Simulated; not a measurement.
# Simulated STM of Cu(110)-(2x1)-S, longbridge site

Aim: Tersoff-Hamann images and vacuum spectra of Cu(110)-(2x1)-S, longbridge site.

Program: an electronic-structure code. Level of theory: plane-wave DFT, PBE, built-in PAW, in the first sound run; inputs show where later runs differ. Results are calculated unless marked as measured.

### 1. The structure

The cell holds 11 atoms: 10 Cu and 1 S. Cell: a = 3.610 Å, b = 5.105 Å, c = 23.713 Å, α = 90.0°, β = 90.0°, γ = 90.0°. Vacuum lies along c.

### 2. Relaxing the slab

The structure is relaxed first, because levels and dipoles at a surface follow the positions of the outer atoms.

Input file input.yaml:

```yaml
crystal:
  lattice:
    - [3.61, 0.0, 0.0]
    - [0.0, 5.1053109602, 0.0]
    - [0.0, 0.0, 23.7126537985]
  atoms:
    - { symbol: Cu, position: [0.0, 0.0, 0.3584584025] }
    - { symbol: Cu, position: [0.0, 0.5, 0.3584584025] }
    - { symbol: Cu, position: [0.5, 0.25, 0.4122831558] }
    - { symbol: Cu, position: [0.5, 0.75, 0.4122831558] }
    - { symbol: Cu, position: [0.0, 0.0, 0.4661079091] }
    - { symbol: Cu, position: [0.0, 0.5, 0.4661079091] }
    - { symbol: Cu, position: [0.5, 0.25, 0.5199326623] }
    - { symbol: Cu, position: [0.5, 0.75, 0.5199326623] }
    - { symbol: Cu, position: [0.0, 0.0, 0.5737574156] }
    - { symbol: Cu, position: [0.0, 0.5, 0.5737574156] }
    - { symbol: S, position: [0.5, 0.0, 0.6415415975] }
kpoints:
  mp_grid: { grid: [8, 6, 1] }
hamiltonian:
  xc: pbe
scf:
  occupations: { method: fermi_dirac, width: 0.1 }
  convergence: { dr2_threshold: 1.0e-08 }
efield:
  axis: 3
  dipole_correction: true
  ramp_position: 0.97
  ramp_width: 0.06
relax:
  f_tol: 0.015
  max_steps: 90
  constraints: [{ sites: [0, 1, 2, 3] }]
output:
  write_potential: true
  write_density: true
  volumetric_format: npy
```

Started as:

```console
> dft run input.yaml --threads 4 --pin off --max-ram 6144MiB --backend cpu --events-out ev --progress --plain --runs-dir out
```

Numbers of over 12 decimals in the logs are rounded to 6 here.

Log:

```text
Engine: dft, aarch64-unknown-linux-gnu
Pseudopotentials: kind: paw
Pseudopotential: Cu, paw, valence charge 19, recommended cutoff 420 eV (normal), Cu.paw
Pseudopotential: S, paw, valence charge 6, recommended cutoff 420 eV (normal), S.paw
Functional definition: PBE
  parameter kappa = 0.804
  parameter beta = 0.066725
  exchange = pbe_x(kappa = kappa, mu = beta*pi^2/3)
  correlation = pbe_c(beta = beta)
Crystal: 11 atoms, lattice volume = 437.028 Å³
Basis set: ecut = 420 eV, 8559 PW (Γ), exchange–correlation on 50×72×320 points (8 copies of the dense FFT grid, shifted against one another)
Bands: 118, of which v1, the nominal top of the filled ones, is band 98 counted from 1 (97 counted from 0)
Symmetry: 4 space group operations
Space group: Pmm2 (ITA 25), of the structure as read, at distance tolerance 7.6e-5 Å
k-points: 20 of 48
Non-local potential: Cu, projectors of the file, l = 0: 3, l = 1: 2, l = 2: 3, l = 3: 1
Non-local potential: S, projectors of the file, l = 0: 2, l = 1: 2, l = 2: 2
PAW form: soft (Blöchl's): semilocal exchange-correlation on the pseudo side does not see the compensation charge
PAW one-centre angular grid: Cu, 590 points (default); XC on 64 Gauss nodes
PAW one-centre angular grid: S, 110 points (default); XC on 64 Gauss nodes
Initial density: superposition of atomic densities (neutral atoms: chi_scale 0, normalization atom), corrected by the library's trained network
Initial wavefunctions: pseudopotential atomic-orbital guess
Functional: x = pbe(κ = 0.804, μ = 0.219515), c = pbe(β = 0.066725)
SCF iter   1: F=—  HF=-67150.524034 eV  |F-HF|=—  |Δ(HF+E_count)|=         —  Δρ=2.69e-3  dr2=2.02e-1  ethr=1.77e-3  p=-0.163 e·Å  D=-6.73e-2 V/Å  ΔV_dip=1.60 eV  dr2_dipole=6.52e-2  V_vac-E_F(+/−)=5.76/4.16 eV  ⟨swp⟩=8.1  Hψ=10383  notcnv=0  defer=121
efield: sawtooth ramp at fractional position 0.9700 (set: `efield.ramp_position`, or a place that a band, a saddle search or an elastic batch's reference lends), width 0.0600; the density the first Hamiltonian is built on has a dipole p = -0.163 e·Å; the dipole correction subtracts the counter field D = -6.73e-2 V/Å, which shifts the + side's vacuum level by +1.60 eV against the − side's; the planar-averaged density in the ramp window peaks in size at 5.1e-6 e/Å³
preconditioner: auto → LDOS  [metal: Δε(μ)=0.069 eV  Ē_g=7.887 eV  σ=0.100 eV  W_gap=0.17  n_scr=110 (ndim 8)  ℏωp=19.1 eV  f_vac=0.629  D(μ)=5.46/eV (n_scr^D=24)  β→1.0]
SCF iter   2: F=—  HF=-67150.555783 eV  |F-HF|=—  |Δ(HF+E_count)|=   3.17e-2  Δρ=5.78e-3  dr2=9.98e-2  ethr=1.03e-4  p=-0.171 e·Å  D=-7.07e-2 V/Å  ΔV_dip=1.68 eV  dr2_dipole=5.36e-3  V_vac-E_F(+/−)=5.97/4.29 eV  ⟨swp⟩=2.1  Hψ=4018  notcnv=0  defer=184
SCF iter   3: F=—  HF=-67150.539158 eV  |F-HF|=—  |Δ(HF+E_count)|=   1.66e-2  Δρ=1.90e-3  dr2=2.21e-2  ethr=5.09e-5  p=-0.170 e·Å  D=-7.02e-2 V/Å  ΔV_dip=1.67 eV  dr2_dipole=5.03e-3  V_vac-E_F(+/−)=5.96/4.30 eV  ⟨swp⟩=2.0  Hψ=2901  notcnv=0  defer=184
SCF iter   4: F=—  HF=-67150.537603 eV  |F-HF|=—  |Δ(HF+E_count)|=   1.56e-3  Δρ=6.44e-4  dr2=1.85e-3  ethr=1.13e-5  p=-0.168 e·Å  D=-6.95e-2 V/Å  ΔV_dip=1.65 eV  dr2_dipole=3.36e-4  V_vac-E_F(+/−)=5.97/4.32 eV  ⟨swp⟩=2.0  Hψ=3386  notcnv=0  defer=184
SCF iter   5: F=—  HF=-67150.537609 eV  |F-HF|=—  |Δ(HF+E_count)|=   6.69e-6  Δρ=5.52e-4  dr2=9.13e-4  ethr=9.45e-7  p=-0.167 e·Å  D=-6.91e-2 V/Å  ΔV_dip=1.64 eV  dr2_dipole=7.52e-5  V_vac-E_F(+/−)=5.98/4.34 eV  ⟨swp⟩=2.0  Hψ=3940  notcnv=0  defer=184
SCF iter   6: F=—  HF=-67150.537492 eV  |F-HF|=—  |Δ(HF+E_count)|=   1.17e-4  Δρ=9.81e-5  dr2=5.19e-5  ethr=4.66e-7  p=-0.167 e·Å  D=-6.90e-2 V/Å  ΔV_dip=1.64 eV  dr2_dipole=1.01e-6  V_vac-E_F(+/−)=5.98/4.34 eV  ⟨swp⟩=2.0  Hψ=3263  notcnv=0  defer=184
SCF iter   7: F=—  HF=-67150.537501 eV  |F-HF|=—  |Δ(HF+E_count)|=   9.28e-6  Δρ=8.59e-5  dr2=2.72e-5  ethr=2.65e-8  p=-0.166 e·Å  D=-6.87e-2 V/Å  ΔV_dip=1.63 eV  dr2_dipole=4.42e-6  V_vac-E_F(+/−)=5.98/4.35 eV  ⟨swp⟩=3.5  Hψ=4524  notcnv=0  defer=184
SCF iter   8: F=—  HF=-67150.537505 eV  |F-HF|=—  |Δ(HF+E_count)|=   3.34e-6  Δρ=3.03e-5  dr2=4.61e-6  ethr=1.39e-8  p=-0.166 e·Å  D=-6.86e-2 V/Å  ΔV_dip=1.63 eV  dr2_dipole=1.51e-7  V_vac-E_F(+/−)=5.98/4.35 eV  ⟨swp⟩=2.0  Hψ=3198  notcnv=0  defer=184
SCF iter   9: F=—  HF=-67150.537299 eV  |F-HF|=—  |Δ(HF+E_count)|=   2.06e-4  Δρ=1.91e-5  dr2=1.24e-6  ethr=2.35e-9  p=-0.165 e·Å  D=-6.84e-2 V/Å  ΔV_dip=1.62 eV  dr2_dipole=1.02e-8  V_vac-E_F(+/−)=5.98/4.35 eV  ⟨swp⟩=2.0  Hψ=3305  notcnv=0  defer=178
SCF iter  10: F=—  HF=-67150.537300 eV  |F-HF|=—  |Δ(HF+E_count)|=   8.28e-7  Δρ=1.02e-5  dr2=4.02e-7  ethr=6.31e-10  p=-0.165 e·Å  D=-6.84e-2 V/Å  ΔV_dip=1.62 eV  dr2_dipole=3.10e-9  V_vac-E_F(+/−)=5.98/4.35 eV  ⟨swp⟩=2.0  Hψ=3202  notcnv=0  defer=178
SCF iter  11: F=—  HF=-67150.537301 eV  |F-HF|=—  |Δ(HF+E_count)|=   1.01e-6  Δρ=4.64e-6  dr2=8.55e-8  ethr=2.05e-10  p=-0.165 e·Å  D=-6.84e-2 V/Å  ΔV_dip=1.62 eV  dr2_dipole=2.71e-9  V_vac-E_F(+/−)=5.98/4.36 eV  ⟨swp⟩=2.0  Hψ=3323  notcnv=0  defer=178
SCF iter  12: F=—  HF=-67150.537301 eV  |F-HF|=—  |Δ(HF+E_count)|=   1.26e-7  Δρ=2.11e-6  dr2=2.29e-8  ethr=4.36e-11  p=-0.165 e·Å  D=-6.84e-2 V/Å  ΔV_dip=1.62 eV  dr2_dipole=1.67e-14  V_vac-E_F(+/−)=5.98/4.36 eV  ⟨swp⟩=2.0  Hψ=3313  notcnv=0  defer=178
SCF iter  13: F=-67150.537301 eV  HF=-67150.537301 eV  |F-HF|=5.68e-8  |Δ(HF+E_count)|=   1.21e-7  Δρ=7.93e-7  dr2=3.36e-9  ethr=5.10e-12  p=-0.165 e·Å  D=-6.84e-2 V/Å  ΔV_dip=1.62 eV  dr2_dipole=2.66e-11  V_vac-E_F(+/−)=5.98/4.36 eV  ⟨swp⟩=9.1  Hψ=15317  notcnv=0
SCF 1 converged in 13 iterations: F = -67150.537301 eV  dr2 = 3.36e-9
  greatest PAW one-centre occupation: 1.000 electrons in one spin orbital (limit 2), on the Cu atom at site 9 (counted from 0), in its partial waves of l = 0
relax step   1: F+E_penalty+E_count = -67150.53730101 eV  Δ(F+E_penalty+E_count) = +0.000e0 eV  max|allowed force component| = 2.049e0 eV/Å  Δτ_max = 0.0000 Å  (13 SCF iters, accepted)
Initial density: handed on by an earlier stage of this run
Initial wavefunctions: those handed on with the density
iter 1 solved again at ethr=1.07e-4 eV; its pass at ethr=3.10e-3 eV (dr2=2.11e-1 eV) is discarded
SCF iter   1: F=—  HF=-67150.916286 eV  |F-HF|=—  |Δ(HF+E_count)|=         —  Δρ=3.98e-3  dr2=2.05e-1  ethr=1.07e-4  p=-0.165 e·Å  D=-6.84e-2 V/Å  ΔV_dip=1.62 eV  dr2_dipole=6.41e-2  V_vac-E_F(+/−)=5.92/4.30 eV  ⟨swp⟩=2.0  Hψ=8651  notcnv=0  defer=190
[...]
SCF 3 converged in 13 iterations: F = -67151.099661 eV  dr2 = 2.34e-9
relax step   3: F+E_penalty+E_count = -67151.09966081 eV  Δ(F+E_penalty+E_count) = -2.020e-1 eV  max|allowed force component| = 3.633e-1 eV/Å  Δτ_max = 0.1949 Å  (13 SCF iters, accepted)
[...]
relax step   4: F+E_penalty+E_count = -67151.11714065 eV  Δ(F+E_penalty+E_count) = -1.748e-2 eV  max|allowed force component| = 1.020e-1 eV/Å  Δτ_max = 0.0927 Å  (12 SCF iters, accepted)
[...]
relax step   5: F+E_penalty+E_count = -67151.11923488 eV  Δ(F+E_penalty+E_count) = -2.094e-3 eV  max|allowed force component| = 4.458e-2 eV/Å  Δτ_max = 0.0235 Å  (10 SCF iters, accepted)
SCF iter   1: F=—  HF=-67151.120159 eV  |F-HF|=—  |Δ(HF+E_count)|=         —  Δρ=6.01e-4  dr2=8.08e-4  ethr=3.65e-6  p=-0.088 e·Å  D=-3.62e-2 V/Å  ΔV_dip=0.86 eV  dr2_dipole=6.04e-6  V_vac-E_F(+/−)=5.11/4.25 eV  ⟨swp⟩=3.3  Hψ=5957  notcnv=0  defer=178
efield: sawtooth ramp at fractional position 0.9700 (set: `efield.ramp_position`, or a place that a band, a saddle search or an elastic batch's reference lends), width 0.0600; the density the first Hamiltonian is built on has a dipole p = -0.088 e·Å; the dipole correction subtracts the counter field D = -3.62e-2 V/Å, which shifts the + side's vacuum level by +0.86 eV against the − side's; the planar-averaged density in the ramp window peaks in size at 3.8e-6 e/Å³
preconditioner: auto → LDOS  [metal: Δε(μ)=0.027 eV  Ē_g=8.010 eV  σ=0.100 eV  W_gap=0.07  n_scr=110 (ndim 8)  ℏωp=19.1 eV  f_vac=0.642  D(μ)=3.94/eV (n_scr^D=14)  β→1.0]
SCF iter   2: F=—  HF=-67151.119817 eV  |F-HF|=—  |Δ(HF+E_count)|=   3.42e-4  Δρ=2.12e-4  dr2=2.74e-4  ethr=4.12e-7  p=-0.088 e·Å  D=-3.65e-2 V/Å  ΔV_dip=0.87 eV  dr2_dipole=3.61e-5  V_vac-E_F(+/−)=5.11/4.24 eV  ⟨swp⟩=2.5  Hψ=4615  notcnv=0  defer=178
SCF iter   3: F=—  HF=-67151.119790 eV  |F-HF|=—  |Δ(HF+E_count)|=   2.74e-5  Δρ=1.81e-4  dr2=8.65e-5  ethr=1.40e-7  p=-0.088 e·Å  D=-3.63e-2 V/Å  ΔV_dip=0.86 eV  dr2_dipole=6.75e-7  V_vac-E_F(+/−)=5.10/4.24 eV  ⟨swp⟩=2.3  Hψ=3980  notcnv=0  defer=178
SCF iter   4: F=—  HF=-67151.119795 eV  |F-HF|=—  |Δ(HF+E_count)|=   5.65e-6  Δρ=8.11e-5  dr2=1.72e-5  ethr=4.41e-8  p=-0.088 e·Å  D=-3.64e-2 V/Å  ΔV_dip=0.86 eV  dr2_dipole=7.66e-8  V_vac-E_F(+/−)=5.11/4.24 eV  ⟨swp⟩=2.2  Hψ=3985  notcnv=0  defer=178
SCF iter   5: F=—  HF=-67151.119799 eV  |F-HF|=—  |Δ(HF+E_count)|=   3.55e-6  Δρ=2.59e-5  dr2=1.99e-6  ethr=8.80e-9  p=-0.088 e·Å  D=-3.64e-2 V/Å  ΔV_dip=0.86 eV  dr2_dipole=5.45e-10  V_vac-E_F(+/−)=5.11/4.24 eV  ⟨swp⟩=3.1  Hψ=3982  notcnv=0  defer=178
SCF iter   6: F=—  HF=-67151.119623 eV  |F-HF|=—  |Δ(HF+E_count)|=   1.76e-4  Δρ=1.02e-5  dr2=4.29e-7  ethr=1.02e-9  p=-0.088 e·Å  D=-3.64e-2 V/Å  ΔV_dip=0.86 eV  dr2_dipole=1.56e-9  V_vac-E_F(+/−)=5.11/4.24 eV  ⟨swp⟩=2.0  Hψ=3811  notcnv=0  defer=178
SCF iter   7: F=—  HF=-67151.119624 eV  |F-HF|=—  |Δ(HF+E_count)|=   7.36e-7  Δρ=8.84e-6  dr2=2.70e-7  ethr=2.19e-10  p=-0.088 e·Å  D=-3.64e-2 V/Å  ΔV_dip=0.86 eV  dr2_dipole=8.31e-9  V_vac-E_F(+/−)=5.11/4.24 eV  ⟨swp⟩=2.0  Hψ=3360  notcnv=0  defer=178
SCF iter   8: F=—  HF=-67151.119624 eV  |F-HF|=—  |Δ(HF+E_count)|=   2.00e-7  Δρ=2.89e-6  dr2=3.36e-8  ethr=1.38e-10  p=-0.088 e·Å  D=-3.64e-2 V/Å  ΔV_dip=0.86 eV  dr2_dipole=1.86e-9  V_vac-E_F(+/−)=5.11/4.24 eV  ⟨swp⟩=2.2  Hψ=3110  notcnv=0  defer=178
SCF iter   9: F=-67151.119624 eV  HF=-67151.119624 eV  |F-HF|=9.24e-8  |Δ(HF+E_count)|=   1.83e-7  Δρ=7.55e-7  dr2=1.35e-9  ethr=5.10e-12  p=-0.088 e·Å  D=-3.64e-2 V/Å  ΔV_dip=0.86 eV  dr2_dipole=1.76e-13  V_vac-E_F(+/−)=5.11/4.24 eV  ⟨swp⟩=9.4  Hψ=15951  notcnv=0
SCF 6 converged in 9 iterations: F = -67151.119624 eV  dr2 = 1.35e-9
relax step   6: F+E_penalty+E_count = -67151.11962399 eV  Δ(F+E_penalty+E_count) = -3.891e-4 eV  max|allowed force component| = 3.307e-3 eV/Å  Δτ_max = 0.0110 Å  (9 SCF iters, accepted)
NSCF: frozen V_eff on 20 k-points
the band table was solved once a step of the walk had ended and its energy, with any forces and stress, was formed, with the checks that follow a solve (13102 applications of the Hamiltonian). They found nothing against the state; the energy, forces and stress were not computed again (output.eigenvalues in the input reference)
WARN: The output density's exchange-correlation potential varies sharply where the density is thin. Do not read a vacuum level from v_tot or v_xc, or from such a field of the output density. On a cell that repeats whose density bears no net charge and no dipole along the vacuum's axis use v_es (v_loc + v_h of the components); under efield.dipole_correction with no amplitude use v_es + v_field, which holds any externa [...]
SCF converged after 9 iterations
Free energy (F): -67151.119624 eV
Harris-Foulkes:  -67151.119624 eV  (|F-HF|=9.24e-8)
Internal energy: -67150.988453 eV  (E = F + TS)
E sigma→0 (E₀):  -67151.054038 eV
Entropy (-TS):   -0.131171 eV (-11.925 meV/atom)
Fermi energy:    1.643434 eV
Dipole field:    D = -0.036367 V/Å  (p = -0.087832 e·Å, saw-weighted, corrected)
Work function:   Φ+ = 5.1057 eV   Φ− = 4.2433 eV
Levels:          The Fermi level and band energies are counted from a zero that moves with the ramp; work functions are not
--- Per-component energies (eV) ---
  E_band       = -6471.919961
  E_kinetic    = 3103.233963
  E_local      = -430826.976808  (includes V_loc(G=0)·N_el)
  E_nonlocal   = 3947.532292
  E_hartree    = 211549.694841
  E_xc         = -985.664584
  E_vxc        = -1233.462559  (∫ρ·V_xc dr)
  E_paw        = -17247.110056  (= ΣΔE_a)
  E_vpaw       = -4556.707381  (= ΣTr[D̂ρ^β])
  E_aug_tail   = 0.002788  (compensation charges beyond the density's cutoff)
  E_efield     = 0.001597  (sawtooth field / dipole correction)
  E_vefield    = -4.930977  (∫n·V_field dr)
  E_ewald      = 163308.297516
  E_smearing   = -0.131171  (= −TS)
  E_closure    = 0.000000  (closes the sum)
  Σ components = -67151.119624   (vs F -67151.119624, Δ=0.00e0)
--- Forces (eV/Å), atoms counted from 1 ---
  atom   1  Cu     0.00000000     0.00000000     0.29099748
  atom   2  Cu     0.00000000     0.00000000     0.37299682
  atom   3  Cu     0.00000000     0.02110416    -0.33407576
  atom   4  Cu     0.00000000    -0.02110416    -0.33407576
  atom   5  Cu     0.00000000     0.00000000    -0.00157705
  atom   6  Cu     0.00000000     0.00000000     0.00285987
  atom   7  Cu     0.00000000     0.00276350     0.00330694
  atom   8  Cu     0.00000000    -0.00276350     0.00330694
  atom   9  Cu     0.00000000     0.00000000    -0.00260458
  atom  10  Cu     0.00000000     0.00000000    -0.00003919
  atom  11  S      0.00000000     0.00000000    -0.00112227
  max |Σ_I F_I| component: 2.66e-5 eV/Å
--- Band table (eV; the first three rows and the last of 20) ---
  k-point 0: bands = [... 94 lower, 0.4791, 1.3496, 1.3721, 1.6343, 1.9109, 2.3312, 2.8914, 3.3308, ... 16 higher]
  k-point 1: bands = [... 94 lower, 0.5146, 0.5951, 1.2053, 1.4488, 1.9701, 2.8364, 3.4832, 3.8249, ... 16 higher]
  k-point 2: bands = [... 94 lower, 0.2253, 0.4016, 0.8055, 1.6001, 2.0022, 3.0156, 3.9020, 5.3515, ... 16 higher]
  k-point 19: bands = [... 94 lower, 0.3972, 0.7028, 0.8907, 1.0615, 1.3743, 1.8713, 2.3982, 3.0181, ... 16 higher]
--- Relaxed structure (6 steps of the walk, 6 accepted, 0 SCFs on fresh bases) ---
  F+E_penalty+E_count = -67151.11962399 eV   max|allowed force component| = 3.307e-3 eV/Å
  atoms:
    - { symbol: Cu, position: [0.0, 0.0, 0.358458] }
    - { symbol: Cu, position: [0.0, 0.5, 0.358458] }
    - { symbol: Cu, position: [0.5, 0.25, 0.412283] }
    - { symbol: Cu, position: [0.5, 0.750000, 0.412283] }
    - { symbol: Cu, position: [0.0, 0.0, 0.464928] }
    - { symbol: Cu, position: [0.0, 0.5, 0.466980] }
    - { symbol: Cu, position: [0.5, 0.251051, 0.521120] }
    - { symbol: Cu, position: [0.5, 0.748949, 0.521120] }
    - { symbol: Cu, position: [0.0, 0.0, 0.572122] }
    - { symbol: Cu, position: [0.0, 0.5, 0.573185] }
    - { symbol: S, position: [0.5, 0.0, 0.620062] }
```

Wall time 6 min (4 threads of Arm Neoverse N1, shared host); peak memory 1.7 GiB.

The steps of the relaxation:

```csv
step,energy less that of the first step (eV),largest force component (eV/Å)
1,0.0000,2.0487
2,-0.3603,1.4104
3,-0.5624,0.3633
4,-0.5798,0.1020
5,-0.5819,0.0446
6,-0.5823,0.0033
```

Forces are held to the 4 operations that the run works with; a distortion that breaks them can't arise in this run.

The atoms that moved most (Å):

```
atom     dx      dy      dz  length
 S11  0.000   0.000  -0.509   0.509
 Cu9  0.000   0.000  -0.039   0.039
 Cu8  0.000  -0.005   0.028   0.029
 Cu7  0.000   0.005   0.028   0.029
 Cu5  0.000   0.000  -0.028   0.028
 Cu6  0.000   0.000   0.021   0.021
Cu10  0.000   0.000  -0.014   0.014
```

Numbers from this step:

| Quantity | Value |
| --- | --- |
| energy at zero smearing | -67151.0540 eV |
| work function, upper face | 5.106 eV |
| work function, lower face | 4.243 eV |
| dipole along the normal | -0.08783 e·Å |
| step between the vacuum levels | 0.8623 eV |

The relaxation took 6 steps and lowered the energy by 0.58 eV; the largest force on the free atoms ends at 0.0033 eV/Å.

The work function of the upper face is 5.11 eV.

(Continued in part 2 of 3.)

[Logs are printed without paths, hosts, clocks, repeated set-up lines and the standing remarks that a program may print on its own settings, such as how far it seeks lower states.]

[Hosts, paths, dates, database ids (printed as entryN), source tags and the programs' standing remarks are cut or masked in the printed files.]
